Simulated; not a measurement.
## ZnBr2 (model cell, started as rutile): phonons and vibrational spectra

How does ZnBr2 (model cell, started as rutile) vibrate, and is this structure a minimum?

Method: DFT PBEsol, scalar-relativistic, plane waves, PAW.

Most raw output is cut from this account.

The structure was built from a prototype and need not be the compound's stable phase.

## (1) The starting structure

Symmetry: P4_2/mnm, No. 136, tetragonal system. Conventional cell: a = 6.291 Å, b = 6.291 Å, c = 4.058 Å, α = 90.00°, β = 90.00°, γ = 90.00°. Nearest to Zn lie 6 Br at 2.67 to 2.71 Å. Br has 3 Zn at 2.67 to 2.71 Å nearest. Farther neighbours and most contacts between anions are not listed.

## (2) Bringing the structure to rest

Harmonic phonons are second derivatives at a point where the forces vanish, and they are wanted at zero stress, so atoms and cell are relaxed first.

Contents of input.yaml:

```yaml
crystal:
  lattice:
    - [6.291, 0.0, 0.0]
    - [0.0, 6.291, 0.0]
    - [0.0, 0.0, 4.0577]
  atoms:
    - { symbol: Zn, position: [0.0, 0.0, 0.0] }
    - { symbol: Zn, position: [0.5, 0.5, 0.5] }
    - { symbol: Br, position: [0.305, 0.305, 0.0] }
    - { symbol: Br, position: [0.695, 0.695, 0.0] }
    - { symbol: Br, position: [0.805, 0.195, 0.5] }
    - { symbol: Br, position: [0.195, 0.805, 0.5] }
kpoints:
  mp_grid: { grid: [4, 4, 6] }
hamiltonian:
  xc: pbesol
scf:
  occupations: { method: gaussian, width: 0.02 }
output:
  forces: true
  stress: true
  eigenvalues: true
  write_density: true
  write_potential: true
  elf: true
  volumetric_format: npy
relax:
  adjacent_minimum: "off"
  f_tol: 0.005
  max_steps: 80
  cell: { stress_tol: 0.05 }
```

On the command line:

```sh
$ dft run input.yaml --threads 8 --pin off --max-ram 14336MiB --backend cpu --events-out ev --progress --plain --runs-dir out
```

The job ended after 8.4 s (8 threads of Intel Xeon 6975P-C (Granite Rapids), shared host; peak memory 0.73 GiB; 50 s of CPU time).

The steps of the relaxation:

```
step  energy less that of the first step (eV)  largest force component (eV/Å)  pressure (GPa)  volume (Å³)
   1                                   0.0000                          0.1202           -3.92       160.59
   2                                  -0.2365                          0.0542            0.02       145.98
   3                                  -0.2550                          0.0952            0.28       145.77
   4                                  -0.2758                          0.0198            0.68       147.33
   5                                  -0.2821                          0.0122            0.11       149.91
   6                                  -0.2824                          0.0032            0.02       150.84
  7*                                  -0.2801                          0.0036            0.02       150.84
```

Relaxation steps marked * repeat the geometry before them on a plane-wave basis chosen anew for their cell, so energy and pressure can jump there.

The run keeps the 16 symmetry operations that it works with, so distortions that break them were not tested.

```
conventional cell, symmetrised  before  after  change
                         a (Å)   6.291  6.377  +1.4 %
                         b (Å)   6.291  6.377  +1.4 %
                         c (Å)   4.058  3.710  -8.6 %
              volume (Å³/atom)   26.77  25.14  -6.1 %
```

The atoms that moved most (Å, as changes of fractional coordinates times the final cell):

```
atom      dx      dy     dz  length
 Br3   0.034   0.034  0.000   0.049
 Br5   0.034  -0.034  0.000   0.049
 Br6  -0.034   0.034  0.000   0.049
 Br4  -0.034  -0.034  0.000   0.049
```

The relaxed structure:

```xyz
6
Lattice="6.3766 0.0000 0.0000 0.0000 6.3766 0.0000 0.0000 0.0000 3.7096" Properties=species:S:1:pos:R:3 pbc="T T T"
Zn    0.0000    0.0000    0.0000
Zn    3.1883    3.1883    1.8548
Br    1.9793    1.9793    0.0000
Br    4.3973    4.3973    0.0000
Br    5.1676    1.2090    1.8548
Br    1.2090    5.1676    1.8548
```

Numbers from this step:

- pressure: 0.02327 GPa
- gap on the k-mesh: 1.791 eV
- volume per atom: 25.14 Å³
- direct gap on mesh: 1.791 eV

Electrostatic potential energy in the ab plane at fractional z = 0.000, with atoms of Zn and Br within 0.2 Å of it. With pseudopotentials it is smooth inside the atoms' cores, unlike the true potential.

Values in eV, 10 rows by 16 columns, each cell a mean:
```
-33 -23  -2   6   9  10  10  10  10  10   9   8   7   4 -13 -30
 -2   3   6   8   9  10  10  10   9   4  -8 -13  -4   4   4   0
  9   9   9   9   9  10  10   9   4 -25 -61 -65 -51  -7   6   8
 10  10  10  10  10   9   9   8   4 -23 -59 -63 -46  -5   8  10
 10  10  10   9   8   7   8   8   7   4  -4  -7   1   7  10  10
 10  10   8  -1 -20 -25 -10   4   7   8   9   9   9  10  10  10
 10   9   3 -33 -66 -67 -55  -7   7   9   9  10  10  10  10  10
  7   7   4 -18 -50 -54 -34   0   8  10  10  10   9   9   8   8
-11  -4   4   5   2   1   5   9  10  10  10  10   9   7   1  -9
-39 -28  -6   6   8   9  10  10  10  10  10   9   8   3 -18 -35
```
Columns run along a (6.4 Å; values clipped at the 3rd and 97th percentile), rows up along b (6.4 Å). Atoms in or near the plane, at fractional coordinates: Zn at (0.00, 0.00), Br at (0.31, 0.31), Br at (0.69, 0.69).

Valence density in the ab plane at fractional z = 0.000, with atoms of Zn and Br within 0.2 Å of it. It is the smooth field of the valence electrons, not physical close to the nuclei.

Values in e/Å³, 10 rows by 16 columns, each cell a mean:
```
11  2  0  0  0  0  0  0  0  0  0  0  0  0  1  6
 0  0  0  0  0  0  0  0  0  0  1  1  1  0  0  0
 0  0  0  0  0  0  0  0  0  1  1  1  1  1  0  0
 0  0  0  0  0  0  0  0  0  1  1  1  1  1  0  0
 0  0  0  0  0  0  0  0  0  0  1  1  0  0  0  0
 0  0  0  1  1  1  1  0  0  0  0  0  0  0  0  0
 0  0  0  1  1  0  1  1  0  0  0  0  0  0  0  0
 0  0  0  1  1  1  1  1  0  0  0  0  0  0  0  0
 1  0  0  0  0  0  0  0  0  0  0  0  0  0  0  1
22  4  0  0  0  0  0  0  0  0  0  0  0  0  1 12
```
Columns run along a (6.4 Å), rows up along b (6.4 Å). Atoms in or near the plane, at fractional coordinates: Zn at (0.00, 0.00), Br at (0.31, 0.31), Br at (0.69, 0.69).

ELF in the ab plane at fractional z = 0.000, with atoms of Zn and Br within 0.2 Å of it. It is the smooth field of the valence electrons, not physical close to the nuclei.

Ten even steps from '0' (0.00) to '9' (0.89), each cell a mean:
```
001100000012211110
111100000367763111
111100001699997411
111000003899889731
000000004895128961
000000004883018972
000000002686359972
000122111378899961
002577631136888630
027999974112443100
048996687310000000
048960169610000000
038950069720000000
026985699720000000
113799999510000111
111368887200001111
001123442000001110
001100000000001110
```
Columns run along a (6.4 Å), rows up along b (6.4 Å). Atoms in or near the plane, at fractional coordinates: Zn at (0.00, 0.00), Br at (0.31, 0.31), Br at (0.69, 0.69).

In this step the volume went from 26.77 to 25.14 Å³/atom.

## (3) Tight relaxation

Phonons need a cell at rest on their own settings, so the relaxation is repeated with tight tolerances on forces and stress on the k mesh and occupations of the first response run.

input.yaml, the sections that differ from step 2:

```yaml
crystal:
  lattice:
    - [6.3766217423, 0.0, 0.0]
    - [0.0, 6.3766217423, 0.0]
    - [0.0, 0.0, 3.7095876045]
  atoms:
    - { symbol: Zn, position: [0.0, 0.0, 0.0] }
    - { symbol: Zn, position: [0.5, 0.5, 0.5] }
    - { symbol: Br, position: [0.3104010542, 0.3104010542, 0.0] }
    - { symbol: Br, position: [0.6895989458, 0.6895989458, 0.0] }
    - { symbol: Br, position: [0.8104010542, 0.1895989458, 0.5] }
    - { symbol: Br, position: [0.1895989458, 0.8104010542, 0.5] }
scf:
  occupations: { method: fixed }
relax:
  adjacent_minimum: "off"
  f_tol: 0.001
  max_steps: 60
  cell: { stress_tol: 0.01 }
# kpoints, hamiltonian, output: as in step 2
```

Elapsed: 4.1 s, on 8 threads; peak memory 0.69 GiB.

Little changed from the start: no atom moved by 0.005 Å and no cell edge by 0.1 %.

Numbers from this step:

* pressure: 3.34e-4 GPa
* gap on the k-mesh: 1.788 eV
* volume per atom: 25.15 Å³
* direct gap on mesh: 1.788 eV

ELF in the ab plane at fractional z = 0.000, with atoms of Zn and Br within 0.2 Å of it. It is the smooth field of the valence electrons, not physical close to the nuclei.

Ten even steps from '_' (0.00) to '@' (0.89), each cell a mean:
```
____....____________..::::........__
........__________--**####**--......
........________..**@@@@@@@@##==....
......__________--%%@@@@%%%%@@##--..
________________==%%@@++..::%%@@**..
________________==%%%%--__..%%@@##::
________________::**%%**--++@@@@##::
______..::::......--##%%%%@@@@@@**..
____::++####**--....--**%%%%%%**--__
__::##@@@@@@@@##==....::====--..____
__==%%@@@@****%%##--..______________
__==%%@@**__..**@@**..______________
__--%%@@++____**@@##::______________
__::**@@%%++**@@@@##::______________
....--##@@@@@@@@@@++..________......
......--**%%%%%%##::________........
____....::--====::__________......__
____....____________________......__
```
Columns run along a (6.4 Å), rows up along b (6.4 Å). Atoms in or near the plane, at fractional coordinates: Zn at (0.00, 0.00), Br at (0.31, 0.31), Br at (0.69, 0.69).

Electrostatic potential energy in the ab plane at fractional z = 0.000, with atoms of Zn and Br within 0.2 Å of it. With pseudopotentials it is smooth inside the atoms' cores, unlike the true potential.

Values in eV, 10 rows by 16 columns, each cell a mean:
```
-33 -23  -2   6   9  10  10  10  10  10   9   8   7   4 -13 -30
 -2   3   6   8   9  10  10  10   9   4  -8 -13  -4   4   4   0
  9   9   9   9   9  10  10   9   4 -25 -61 -65 -51  -7   6   8
 10  10  10  10  10   9   9   8   4 -23 -59 -63 -46  -5   8  10
 10  10  10   9   8   7   8   8   7   4  -4  -7   1   7  10  10
 10  10   8  -1 -20 -25 -10   4   7   8   9   9   9  10  10  10
 10   9   3 -33 -66 -67 -55  -7   7   9   9  10  10  10  10  10
  7   7   4 -18 -50 -54 -34   0   8  10  10  10   9   9   8   8
-11  -4   4   5   2   1   5   9  10  10  10  10   9   7   1  -9
-39 -28  -6   6   8   9  10  10  10  10  10   9   8   3 -18 -35
```
Columns run along a (6.4 Å; values clipped at the 3rd and 97th percentile), rows up along b (6.4 Å). Atoms in or near the plane, at fractional coordinates: Zn at (0.00, 0.00), Br at (0.31, 0.31), Br at (0.69, 0.69).

Valence density in the ab plane at fractional z = 0.000, with atoms of Zn and Br within 0.2 Å of it. It is the smooth field of the valence electrons, not physical close to the nuclei.

Values in e/Å³, 10 rows by 16 columns, each cell a mean:
```
11  2  0  0  0  0  0  0  0  0  0  0  0  0  1  6
 0  0  0  0  0  0  0  0  0  0  1  1  1  0  0  0
 0  0  0  0  0  0  0  0  0  1  1  1  1  1  0  0
 0  0  0  0  0  0  0  0  0  1  1  1  1  1  0  0
 0  0  0  0  0  0  0  0  0  0  1  1  0  0  0  0
 0  0  0  1  1  1  1  0  0  0  0  0  0  0  0  0
 0  0  0  1  1  0  1  1  0  0  0  0  0  0  0  0
 0  0  0  1  1  1  1  1  0  0  0  0  0  0  0  0
 1  0  0  0  0  0  0  0  0  0  0  0  0  0  0  1
22  4  0  0  0  0  0  0  0  0  0  0  0  0  1 12
```
Columns run along a (6.4 Å), rows up along b (6.4 Å). Atoms in or near the plane, at fractional coordinates: Zn at (0.00, 0.00), Br at (0.31, 0.31), Br at (0.69, 0.69).

The largest force component left is 0.17 meV/Å and the pressure is 0.000 GPa, within the tolerances set. The cell now holds 25.15 Å³/atom.

## (4) Phonons on a q mesh

The mesh has a single point along some directions, so zone-edge points there are not solved. Linear response on a 1×1×2 q mesh gives force constants as far as a supercell of that size would.

Contents of input.yaml:

```yaml
crystal:
  lattice:
    - [6.3778174714, 0.0, 0.0]
    - [0.0, 6.3778174714, 0.0]
    - [0.0, 0.0, 3.7095408363]
  atoms:
    - { symbol: Zn, position: [0.0, 0.0, 0.0] }
    - { symbol: Zn, position: [0.5, 0.5, 0.5] }
    - { symbol: Br, position: [0.3103537835, 0.3103537835, 0.0] }
    - { symbol: Br, position: [0.6896462165, 0.6896462165, 0.0] }
    - { symbol: Br, position: [0.8103537835, 0.1896462165, 0.5] }
    - { symbol: Br, position: [0.1896462165, 0.8103537835, 0.5] }
kpoints:
  mp_grid: { grid: [4, 4, 6] }
hamiltonian:
  xc: pbesol
scf:
  occupations: { method: fixed }
output:
  eigenvalues: true
phonons:
  method: dfpt
  dielectric: true
  rigid_motions: translations
  raman: true
  qmesh: [1, 1, 2]
  temperatures: { t_max: 1000, t_step: 50 }
  qpath:
    path:
      - [[0.0, 0.0, 0.0], [0.0, 0.5, 0.0], [0.5, 0.5, 0.0], [0.0, 0.0, 0.0], [0.0, 0.0, 0.5], [0.0, 0.5, 0.5], [0.5, 0.5, 0.5], [0.0, 0.0, 0.5]]
      - [[0.0, 0.5, 0.0], [0.0, 0.5, 0.5]]
      - [[0.5, 0.5, 0.0], [0.5, 0.5, 0.5]]
    npoints: 10
```

Run time: 3.2 min. Hardware: 8 threads; peak memory 3.6 GiB; 20 min of CPU time.

Numbers from this step:

```
sum-rule residual before enforcement                          : 3.61e-5 eV/Å²
miss of the charge sum rule                                   : 0.006474 e
estimated error of the dielectric tensor                      : 0.02650
estimated error of the Born charges                           : 0.03295 e
point group                                                   : 4/mmm
highest optical mode at the zone centre (no LO-TO term)       : 194.9 cm⁻¹
lowest optical zone-centre mode                               : -46.08 cm⁻¹
mean high-frequency dielectric constant                       : 5.016
largest Born charge (third of the trace)                      : 2.703 e
top of the zone-centre spectrum with the field                : 223.0 cm⁻¹
lowest mode on the q mesh (acoustic modes at Γ apart)         : -51.01 cm⁻¹
highest frequency at a solved wavevector (no LO-TO term at Γ) : 205.3 cm⁻¹
```

Optical modes at the zone centre, without and with the macroscopic field of the longitudinal modes; each column is sorted by frequency, so a row need not hold one and the same mode. Modes with and without the field, by row:

| rank among optical modes | no field (cm⁻¹) | q along (1, 0, 0) (cm⁻¹) | q along (0, 0, 1) (cm⁻¹) |
| --- | --- | --- | --- |
| 1 | -46.1 | -46.1 | -46.1 |
| 2 | -46.1 | -3.4 | -46.1 |
| 3 | -3.4 | 60 | -3.4 |
| 4 | 60 | 76.8 | 60 |
| 5 | 76.8 | 81.8 | 76.8 |
| 6 | 85.6 | 85.6 | 85.6 |
| 7 | 85.6 | 88 | 85.6 |
| 8 | 88 | 88 | 88 |
| 9 | 88 | 107.3 | 88 |
| 10 | 150.2 | 150.2 | 150.2 |
| 11 | 164 | 164 | 170.1 |
| 12 | 170.1 | 170.1 | 187.3 |
| 13 | 187.3 | 187.3 | 194.9 |
| 14 | 194.9 | 194.9 | 194.9 |
| 15 | 194.9 | 215.2 | 223 |

Born charge (rows field, columns displacement) (e), principal values of the symmetric part by kind of site:

| atom | atoms with these values | low | middle | high | mean |
| --- | --- | --- | --- | --- | --- |
| Zn1 | 2 | 2.18 | 2.90 | 3.03 | 2.70 |
| Br3 | 4 | -2.00 | -1.45 | -0.60 | -1.35 |

In full for Br3:

```
-1.30 -0.70  0.00
-0.70 -1.30  0.00
 0.00  0.00 -1.45
```

High-frequency dielectric tensor:

```
4.94 0.00 0.00
0.00 4.94 0.00
0.00 0.00 5.18
```

Transverse modes; imaginary modes are left out. Lines of the infrared spectrum (strongest = 100):

```
position (cm⁻¹)  label  relative intensity
             60    B1u                 0.0
             77    A2g                 0.0
             86     Eu                 3.0
             88     Eg                 0.0
            150    A1g                 0.0
            164    A2u                 100
            170    B1u                 0.0
            187    B2g                 0.0
            195     Eu                  47
```

Activity x (w_L - w)^4 (n + 1)/w, 532 nm, 300 K; imaginary modes are left out; the tensors are static ones, while 532 nm light lies above the computed direct gap, where resonance would change the heights; modes without the macroscopic field alone. Raman lines, with heights relative to the strongest:

```csv
position (cm⁻¹),label,relative intensity
60,B1u,0.0
77,A2g,0.0
86,Eu,0.0
88,Eg,4.7
150,A1g,100
164,A2u,0.0
170,B1u,0.0
187,B2g,2.5
195,Eu,0.0
```

Frequencies (cm⁻¹) solved at each irreducible wavevector; negative means imaginary. Frequencies by wavevector, by row:

```
q in reciprocal lattice units  star  mode 1  mode 2  mode 3  mode 4  mode 16  mode 17  mode 18
                        0 0 0     1   -46.1   -46.1    -3.4       0    187.3    194.9    194.9
                     0 0 -0.5     1     -51     -51      50      50    173.5    205.3    205.3
```

Symmetry leaves 2 wavevectors to solve. The lowest mode among them, the acoustic zeros apart, lies at q = (0, 0, -0.5) and is imaginary, 51.0i cm⁻¹, so the energy falls along it.

The log warns of the k mesh: “the force constants stand on the 4×4×6 k-mesh, whose period is 9.90 times the interband length at k = (0.0000, 0.0000, 0.0000), direct gap 1.788 eV, under 14: take them and everything formed from them as unconverged”.

## (5) Results

| Item | Value |
| --- | --- |
| space group after relaxation (within 0.01 Å) | P4_2/mnm |
| volume per atom | 25.1 Å³ |
| gap on the k-mesh | 1.79 eV |
| highest optical mode at the zone centre (no LO-TO term) | 195 cm⁻¹ |
| top of the zone-centre spectrum with the field | 223 cm⁻¹ |
| lowest optical zone-centre mode | -46.1 cm⁻¹ |
| mean high-frequency dielectric constant | 5.02 |
| largest Born charge (third of the trace) | 2.70 e |
| lowest mode on the q mesh (acoustic modes at Γ apart) | -51.0 cm⁻¹ |
| imaginary modes on the 1×1×2 q mesh | yes |

**Reading.** Modes are clearly imaginary (beyond 10i cm⁻¹) at 2 of the 2 irreducible wavevectors, most at q = (0, 0, -0.5) (51.0i cm⁻¹), so this structure is not a minimum of the energy. Without the field, the optical modes at Γ span -46 to 195 cm⁻¹ (negative means imaginary). With the macroscopic field of the longitudinal modes the top of the zone-centre spectrum lies at 223 cm⁻¹, against 195 cm⁻¹ without it. Among the real modes, the strongest infrared line is at 164 cm⁻¹. Averaged over orientations, the strongest Raman line at 532 nm and 300 K is at 150 cm⁻¹. The tensors are the static, non-resonant ones, while 532 nm light (2.33 eV) lies above the computed gap. With the field response the log warns that the k mesh is coarse for the force constants too, so the frequencies may not be converged. The q mesh is too sparse to interpolate, so only the solved wavevectors are given. The program warns that the interpolation holds no quadrupole term, so branches close to Γ can be off in this crystal. The starting cell was built on a prototype and not taken from a measurement, so the phase need not exist. These are harmonic frequencies at zero temperature: anharmonic shifts, linewidths and thermal expansion are left out.

[Logs are printed without paths, hosts, clocks, repeated set-up lines and the standing remarks that a program may print on its own settings, such as how far it seeks lower states.]

[Hosts, paths, dates, database ids (printed as entryN), source tags and the programs' standing remarks are cut or masked in the printed files.]
